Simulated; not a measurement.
## MoS2 monolayer (2H): phonon inputs changed

Wanted: the effect of changed and faulty phonon settings on MoS2 monolayer (2H).

Program: an electronic-structure code. Level of theory: DFT PBEsol, scalar-relativistic, plane waves, PAW. Results are calculated unless marked as measured.

### 1. Set-up

The cell holds 3 atoms: 1 Mo and 2 S. Its edges and angles: a = 3.140 Å, b = 3.140 Å, c = 30.000 Å, α = 90.0°, β = 90.0°, γ = 120.0°. Vacuum lies along c.

### 2. The dispersion

The cell comes from relaxations at this level that are not shown. Stability and thermal properties need the whole zone. Linear response on a 6×6×1 q mesh gives force constants as far as a supercell of that size would.

Contents of input.yaml:

```yaml
crystal:
  lattice:
    - [3.1404959699, 0.0, 0.0]
    - [-1.5702479849, 2.7197492904, 0.0]
    - [0.0, 0.0, 30.0]
  atoms:
    - { symbol: Mo, position: [0.3333333333, 0.6666666667, 0.3333333333] }
    - { symbol: S, position: [0.6666666667, 0.3333333333, 0.3852798274] }
    - { symbol: S, position: [0.6666666667, 0.3333333333, 0.2813868392] }
  periodic: [true, true, false]
kpoints:
  mp_grid: { grid: [12, 12, 1] }
hamiltonian:
  xc: pbesol
scf:
  occupations: { method: fixed }
output:
  eigenvalues: true
phonons:
  method: dfpt
  dielectric: true
  raman: true
  qmesh: [6, 6, 1]
  temperatures: { t_max: 1000, t_step: 50 }
  qpath:
    path:
      - [0.0, 0.0, 0.0]
      - [0.5, 0.0, 0.0]
      - [0.33333333, 0.33333333, 0.0]
      - [0.0, 0.0, 0.0]
    npoints: 10
  isolated: true
```

The run is started by

```
$ dft run input.yaml --threads 8 --pin off --max-ram 14336MiB --backend cpu --events-out ev --progress --plain --runs-dir out
```

Numbers of over 12 decimals in the logs are rounded to 6 here.

Log:

```text
Warning: phonons: the dynamical matrix that this run interpolates holds no multipole term above the dipole-dipole one, and a site of this crystal is no centre of inversion, so its interpolated transverse optical and acoustic branches and sound speeds can stay off near Gamma, and the density of states and the thermodynamics with them. What a run solves at a wave vector of phonons.qpoints, Gamma apart, where the deck admits one, is free of this, and under fd what a larger phonons.supercell samples
Warning: phonons.dielectric: true without phonons.rigid_motions: the static dielectric tensor ε⁰ will be withheld (ε∞, Z* and the rows of modes are given); for a crystal or a slab, whose only rigid motions are the translations, set phonons.rigid_motions: translations
Engine: dft, aarch64-unknown-linux-gnu
Pseudopotentials: kind: paw
Pseudopotential: Mo, paw, valence charge 14, recommended cutoff 420 eV (normal), Mo.paw
Pseudopotential: S, paw, valence charge 6, recommended cutoff 420 eV (normal), S.paw
Functional definition: PBEsol
  exchange = pbesol_x
  correlation = pbesol_c
Crystal: 3 atoms, lattice volume = 256.241 Å³
Basis set: ecut = 420 eV, 4961 PW (Γ), exchange–correlation on 48×48×432 points (8 copies of the dense FFT grid, shifted against one another)
Bands: 17, of which v1, the nominal top of the filled ones, is band 13 counted from 1 (12 counted from 0)
Symmetry: 12 space group operations
k-points: 43 of 144 (irreducible under 2 space group operations, time reversal used)
Non-local potential: Mo, projectors of the file, l = 0: 3, l = 1: 2, l = 2: 2, l = 3: 1
Non-local potential: S, projectors of the file, l = 0: 2, l = 1: 2, l = 2: 2
PAW form: soft (Blöchl's): semilocal exchange-correlation on the pseudo side does not see the compensation charge
PAW frozen core: Mo, regenerated for the run's functional, and the local potential with it (the file was generated under x = pbe(κ = 0.804, μ = 0.219515), c = pbe(β = 0.066725))
PAW frozen core: S, regenerated for the run's functional, and the local potential with it (the file was generated under x = pbe(κ = 0.804, μ = 0.219515), c = pbe(β = 0.066725))
PAW one-centre angular grid: Mo, 590 points (default); XC on 64 Gauss nodes
PAW one-centre angular grid: S, 110 points (default); XC on 64 Gauss nodes
Initial density: superposition of atomic densities (neutral atoms: chi_scale 0, normalization atom), corrected by the library's trained network
Initial wavefunctions: pseudopotential atomic-orbital guess
Functional: x = pbesol(κ = 0.804, μ = 0.123457), c = pbesol(β = 0.046)
SCF iter   1: F=—  HF=-6670.138518 eV  |F-HF|=—  |Δ(HF+E_count)|=         —  Δρ=3.34e-3  dr2=3.74e-2  ethr=1.77e-3  ⟨swp⟩=8.0  Hψ=5112  notcnv=0  defer=79
preconditioner: auto → none  [insulator: Δε(μ)=1.804 eV  Ē_g=8.187 eV  n_scr=16 (ndim 8)  ℏωp=9.8 eV  f_vac=0.766  ε∞_Penn≈2.4]
SCF iter   2: F=—  HF=-6670.160352 eV  |F-HF|=—  |Δ(HF+E_count)|=   2.18e-2  Δρ=4.39e-3  dr2=1.49e-1  ethr=1.44e-4  ⟨swp⟩=4.7  Hψ=2184  notcnv=0  defer=86
SCF iter   3: F=—  HF=-6670.140948 eV  |F-HF|=—  |Δ(HF+E_count)|=   1.94e-2  Δρ=1.34e-3  dr2=5.64e-3  ethr=1.44e-4  ⟨swp⟩=3.9  Hψ=1380  notcnv=0  defer=86
SCF iter   4: F=—  HF=-6670.142019 eV  |F-HF|=—  |Δ(HF+E_count)|=   1.07e-3  Δρ=3.37e-4  dr2=8.84e-5  ethr=2.17e-5  ⟨swp⟩=3.5  Hψ=1566  notcnv=0  defer=86
SCF iter   5: F=—  HF=-6670.142176 eV  |F-HF|=—  |Δ(HF+E_count)|=   1.57e-4  Δρ=6.16e-5  dr2=1.07e-5  ethr=3.40e-7  ⟨swp⟩=3.7  Hψ=1913  notcnv=0  defer=86
SCF iter   6: F=—  HF=-6670.142179 eV  |F-HF|=—  |Δ(HF+E_count)|=   2.55e-6  Δρ=1.14e-5  dr2=1.91e-7  ethr=4.11e-8  ⟨swp⟩=2.8  Hψ=1294  notcnv=0  defer=86
SCF iter   7: F=—  HF=-6670.142174 eV  |F-HF|=—  |Δ(HF+E_count)|=   4.78e-6  Δρ=2.70e-6  dr2=6.54e-9  ethr=7.36e-10  ⟨swp⟩=3.7  Hψ=1900  notcnv=0  defer=86
SCF iter   8: F=—  HF=-6670.142174 eV  |F-HF|=—  |Δ(HF+E_count)|=   3.93e-8  Δρ=5.28e-7  dr2=6.63e-10  ethr=2.51e-11  ⟨swp⟩=3.5  Hψ=1729  notcnv=0  defer=85
SCF iter   9: F=-6670.142174 eV  HF=-6670.142174 eV  |F-HF|=4.53e-10  |Δ(HF+E_count)|=   5.00e-9  Δρ=1.12e-7  dr2=3.62e-11  ethr=1.00e-12  ⟨swp⟩=19.8  Hψ=8587  notcnv=0
SCF 1 converged in 9 iterations: F = -6670.142174 eV  dr2 = 3.62e-11
  greatest PAW one-centre occupation: 0.999 electrons in one spin orbital (limit 2), on the Mo atom at site 0 (counted from 0), in its partial waves of l = 0
DFPT response loops at Γ: preconditioner auto → none (the input reference at scf.mixing.eps_inf says where Resta's filter doesn't serve); β = 0.50; Broyden in place of MSR1
── the response to a field inside a basis, on 18×18×2 k-points: an SCF that follows is theirs, and a resumed run solves both again ──
Bands: 14, of which v1, the nominal top of the filled ones, is band 13 counted from 1 (12 counted from 0)
k-points: 90
Initial density: handed on by an earlier stage of this run
Initial wavefunctions: pseudopotential atomic-orbital guess (no wavefunctions were taken with the density)
Eigensolver: Dense (90 Hₖ)
SCF iter   1: F=—  HF=-6670.135570 eV  |F-HF|=—  |Δ(HF+E_count)|=         —  Δρ=8.58e-5  dr2=3.69e-6  ethr=1.00e-1
preconditioner: auto → none  [insulator: Δε(μ)=1.838 eV  Ē_g=7.318 eV  n_scr=16 (ndim 8)  ℏωp=9.8 eV  f_vac=0.767  ε∞_Penn≈2.8]
SCF iter   2: F=—  HF=-6670.135571 eV  |F-HF|=—  |Δ(HF+E_count)|=   1.43e-6  Δρ=4.21e-5  dr2=1.02e-6  ethr=1.42e-8
SCF iter   3: F=—  HF=-6670.135573 eV  |F-HF|=—  |Δ(HF+E_count)|=   1.80e-6  Δρ=3.32e-5  dr2=9.22e-6  ethr=3.93e-9  recentre
SCF iter   4: F=—  HF=-6670.135571 eV  |F-HF|=—  |Δ(HF+E_count)|=   1.28e-6  Δρ=2.34e-6  dr2=6.04e-9  ethr=3.93e-9
SCF iter   5: F=—  HF=-6670.135571 eV  |F-HF|=—  |Δ(HF+E_count)|=  6.07e-10  Δρ=3.06e-7  dr2=1.83e-10  ethr=2.32e-11
SCF iter   6: F=-6670.135571 eV  HF=-6670.135571 eV  |F-HF|=9.09e-12  |Δ(HF+E_count)|=  1.64e-11  Δρ=6.80e-8  dr2=1.80e-11  ethr=1.00e-12
SCF 1 converged in 6 iterations: F = -6670.135571 eV  dr2 = 1.80e-11
DFPT response loops at Γ: mixed as the last ones told, above
DFPT response loops at Γ: mixed as the last ones told, above
NSCF: frozen V_eff on 19 k-points
NSCF: frozen V_eff on 156 k-points
DFPT response loops at q = (0, 0.166667, 0) (fractional): mixed as the last ones told, above
NSCF: frozen V_eff on 156 k-points
DFPT response loops at q = (0, 0.333333, 0) (fractional): mixed as the last ones told, above
NSCF: frozen V_eff on 86 k-points
DFPT response loops at q = (0, -0.5, 0) (fractional): mixed as the last ones told, above
NSCF: frozen V_eff on 288 k-points
DFPT response loops at q = (0.166667, 0.166667, 0) (fractional): mixed as the last ones told, above
NSCF: frozen V_eff on 288 k-points
DFPT response loops at q = (0.166667, 0.333333, 0) (fractional): mixed as the last ones told, above
NSCF: frozen V_eff on 156 k-points
DFPT response loops at q = (0.333333, 0.333333, 0) (fractional): mixed as the last ones told, above
SCF converged after 9 iterations
Free energy (F): -6670.142174 eV
Harris-Foulkes:  -6670.142174 eV  (|F-HF|=4.53e-10)
Internal energy: -6670.142174 eV  (E = F + TS)
E sigma→0 (E₀):  -6670.142174 eV
Fermi energy:    -5.968588 eV
--- Per-component energies (eV) ---
  E_band       = -576.735697
  E_kinetic    = 656.640080
  E_local      = -45293.666769  (includes V_loc(G=0)·N_el)
  E_nonlocal   = 201.396909
  E_hartree    = 22209.083992
  E_xc         = -375.678537
  E_vxc        = -404.535758  (∫ρ·V_xc dr)
  E_paw        = -4311.919334  (= ΣΔE_a)
  E_vpaw       = -154.738829  (= ΣTr[D̂ρ^β])
  E_aug_tail   = 0.000032  (compensation charges beyond the density's cutoff)
  E_ewald      = 20243.668256
  E_core_change = 0.333198  (= ΣΔE_core)
  E_smearing   = -0.000000  (= −TS)
  E_closure    = 0.000000  (closes the sum)
  Σ components = -6670.142174   (vs F -6670.142174, Δ=0.00e0)
--- Band table (eV; the first three rows and the last of 43) ---
  k-point 0: bands = [... 9 lower, -7.8161, -7.4269, -7.4269, -6.0406, -3.0715, -3.0715, -2.7949, -2.7949]
  k-point 1: bands = [... 9 lower, -8.2929, -7.5998, -7.1150, -6.0835, -3.2189, -3.1069, -2.9204, -2.8818]
  k-point 2: bands = [... 9 lower, -8.1509, -8.0052, -7.0303, -6.3011, -3.6042, -3.2856, -3.2093, -2.4506]
  k-point 42: bands = [... 9 lower, -9.2861, -8.9547, -7.5992, -6.4850, -3.6960, -2.9767, -2.8226, -1.1739]
--- Phonons (Γ-DFPT): 4 representative perturbations + reference, on 43 of 144 k-points (Σ response iterations 20) ---
  k mesh reduced under 2 symmetry operations, with k and −k counted as one. Each operation leaves every solved perturbation unchanged. A smaller set is not considered because the run solves the response to a homogeneous field
  ASR residual: 3.582e-5 → 0.000e0 eV/Å²; symmetrization residual: 3.538e-5 eV/Å²
  ASR residual per site (eV/Å²): 3.58e-5 1.81e-5 1.81e-5
  Γ frequencies (cm⁻¹): 0.00 0.00 0.00 285.69 285.69 386.45 386.45 406.71 472.22
  ε∞ (high-frequency dielectric tensor):
        3.833257    -0.000000    -0.000000
       -0.000000     3.833257    -0.000000
       -0.000000    -0.000000     1.170098
  α∞ (the layer's polarisability for a field applied outside it; Å, Gaussian; ε∞ is over the cell's 30.000 Å):
        6.763904    -0.000000    -0.000000
       -0.000000     6.763904    -0.000000
       -0.000000    -0.000000     0.406080
  ε⁰ (static dielectric tensor): not given — the deck does not say what the cell's rigid motions are, and on a molecule in a box or a wire the rigid rotations would enter the sum over the modes at Γ. For a crystal or a slab, whose only rigid motions are the translations, set phonons.rigid_motions: translations.
  Born effective charges Z* (e; rows j = field, columns β = displacement):
    site 0:
        -1.13182    0.00000    0.00000
        -0.00000   -1.13182   -0.00000
         0.00000   -0.00000   -0.08091
    site 1:
         0.56591   -0.00000   -0.00000
        -0.00000    0.56591   -0.00000
        -0.00000   -0.00000    0.04046
    site 2:
         0.56591    0.00000    0.00000
         0.00000    0.56591    0.00000
        -0.00000    0.00000    0.04046
  Z* charge neutrality: 1.161e-3 e pre-enforcement
  solved inside a basis spanned on kpoints, on 18×18×2 k-points transformed towards the longest dipole: ε∞ is read to err by 1.2e-2, Z* by 1.5e-2 e (field_mesh: kpoints solves on kpoints); Z* is corrected for what the basis lacks
  Raman tensors (in the event stream and the table raman_tensors.tsv): an entry may err by 3.7e-2 Å², one of the second-order susceptibility by 1.0e-2 pm/V (basis, points and sum rule); their sum over the sites missed zero by 8.561e-5 Å² ahead of its enforcement
  optical modes at Γ without the LO–TO term, one row a degenerate level:
      ω (cm⁻¹)  modes    IR ((D/Å)²/amu)  static Raman (Å⁴/amu)  depolarisation
        285.69      2             0.0000                 0.0004           0.750
        386.45      2             1.5379               318.8948           0.750
        406.71      1             0.0000                88.5911           0.099
        472.22      1             0.0039                 0.0000               —
--- Phonons (arbitrary-q DFPT): 7 irreducible q on the 6×6×1 mesh ---
  q = [0.0000, 0.0000, 0.0000] (star 1, of the zone-centre solve; hermiticity 1.12e-6, symmetrization 5.62e-7): -0.00 0.00 0.00 285.69 285.69 386.45 386.45 406.71 472.22
  q = [0.0000, 0.1667, 0.0000] (star 6, 6 solved perturbations on 78 of 144 k-point pairs; hermiticity 4.26e-7, symmetrization 6.26e-10): 45.76 81.30 129.74 292.30 307.97 372.14 383.10 410.47 450.06
  q = [0.0000, 0.3333, 0.0000] (star 6, 6 solved perturbations on 78 of 144 k-point pairs; hermiticity 3.31e-7, symmetrization 8.17e-10): 128.84 137.88 213.77 302.55 334.96 353.43 373.51 405.18 411.53
  q = [0.0000, -0.5000, 0.0000] (star 3, 6 solved perturbations on 43 of 144 k-point pairs; hermiticity 1.42e-7, symmetrization 1.15e-9): 156.50 171.95 235.92 306.98 334.38 353.62 368.04 388.51 409.72
  q = [0.1667, 0.1667, 0.0000] (star 6, 4 solved perturbations in 444 linear systems a pass and spin channel, the states on 144 of 144 k-point pairs; hermiticity 3.48e-7, symmetrization 3.97e-10): 105.24 141.98 188.02 303.79 328.82 353.37 380.23 409.70 416.34
  q = [0.1667, 0.3333, 0.0000] (star 12, 6 solved perturbations on 144 of 144 k-point pairs: no pair is spared here; hermiticity 1.89e-7, symmetrization 4.00e-10): 163.98 179.03 220.95 317.80 333.92 346.55 376.56 385.92 403.93
  q = [0.3333, 0.3333, 0.0000] (star 2, 4 solved perturbations in 218 linear systems a pass and spin channel, the states on 78 of 144 k-point pairs; hermiticity 5.37e-7, symmetrization 1.26e-8): 179.85 186.09 235.10 323.69 336.20 336.45 376.67 383.49 395.63
  sum rule: each row above includes the acoustic sum rule's correction from the zone centre's row sums; it moved no ω² by more than (0.39 cm⁻¹)²
  mesh force constants: q→R imaginary residual 7.64e-19; ASR residual 3.582e-5 → 0.000e0 eV/Å²; symmetrization residual 2.487e-14 eV/Å²
  interpolated dispersion: 31 rows × 9 modes
  density of states and harmonic sums: on the 24×24×1 q-mesh, interpolated from the force constants of a 6×6×1 supercell (with the dipole–dipole term)
  largest difference from the sums on the solved wave vectors: F 2.60e-2 eV, S 3.27e-5 and C_V 6.73e-6 eV/K
  zero-point energy: 0.164059 eV/cell   skipped modes (ω ≤ 0): 3   left out of the sums: 5.79e-4 of the cell's modes: C_V's classical limit lies that fraction below 3 k_B per atom; for a crystal, a wire or a layer, F and S can be off by more, and a phonons.interpolated_qmesh denser along its periods is the remedy for the sampling
```

The job ended after 5.6 min (8 threads of Arm Neoverse V2, shared host; peak memory 3 GiB).

In the SCF lines HF is the Harris–Foulkes energy and dr2 the Hartree energy of the density residual, in eV; the loop may stop once dr2 is under the threshold and the program's other checks hold. Hψ counts applications of the Hamiltonian.

Numbers from this step:

| Quantity | Value |
| --- | --- |
| gap on the k-mesh | 1.806 eV |
| sum-rule residual before enforcement | 3.58e-5 eV/Å² |
| miss of the charge sum rule | 0.001161 e |
| estimated error of the dielectric tensor | 0.01206 |
| estimated error of the Born charges | 0.01506 e |
| lowest frequency on the path | 0 cm⁻¹ |
| point group | -6m2 |
| highest frequency on the path or at a solved wavevector | 472.2 cm⁻¹ |
| mean frequency | 294.3 cm⁻¹ |
| area per atom | 2.847 Å² |
| highest optical mode at the zone centre (no LO-TO term) | 472.2 cm⁻¹ |
| lowest optical zone-centre mode | 285.7 cm⁻¹ |
| largest Born charge (third of the trace) | -0.7815 e |
| lowest mode on the q mesh (acoustic modes at Γ apart) | 45.76 cm⁻¹ |
| zero-point energy per atom | 54.69 meV |
| heat capacity at 300 K | 20.86 J/(mol atoms K) |

Frequencies (cm⁻¹) solved at each irreducible wavevector; negative means imaginary. Frequencies by wavevector, by row:

| q in reciprocal lattice units | star | mode 1 | mode 2 | mode 3 | mode 4 | mode 5 | mode 6 | mode 7 | mode 8 | mode 9 |
| --- | --- | --- | --- | --- | --- | --- | --- | --- | --- | --- |
| 0 0 0 | 1 | 0 | 0 | 0 | 285.7 | 285.7 | 386.4 | 386.4 | 406.7 | 472.2 |
| 0 0.1667 0 | 6 | 45.8 | 81.3 | 129.7 | 292.3 | 308 | 372.1 | 383.1 | 410.5 | 450.1 |
| 0 0.3333 0 | 6 | 128.8 | 137.9 | 213.8 | 302.6 | 335 | 353.4 | 373.5 | 405.2 | 411.5 |
| 0 -0.5 0 | 3 | 156.5 | 171.9 | 235.9 | 307 | 334.4 | 353.6 | 368 | 388.5 | 409.7 |
| 0.1667 0.1667 0 | 6 | 105.2 | 142 | 188 | 303.8 | 328.8 | 353.4 | 380.2 | 409.7 | 416.3 |
| 0.1667 0.3333 0 | 12 | 164 | 179 | 220.9 | 317.8 | 333.9 | 346.6 | 376.6 | 385.9 | 403.9 |
| 0.3333 0.3333 0 | 2 | 179.8 | 186.1 | 235.1 | 323.7 | 336.2 | 336.4 | 376.7 | 383.5 | 395.6 |

Symmetry leaves 7 wavevectors to solve. The lowest mode among them, the acoustic zeros apart, lies at q = (0, 0.167, 0) and is real, 45.8 cm⁻¹.

[end of part 1 of 2]

[Logs are printed without paths, hosts, clocks, repeated set-up lines and the standing remarks that a program may print on its own settings, such as how far it seeks lower states.]

[Hosts, paths, dates, database ids (printed as entryN), source tags and the programs' standing remarks are cut or masked in the printed files.]
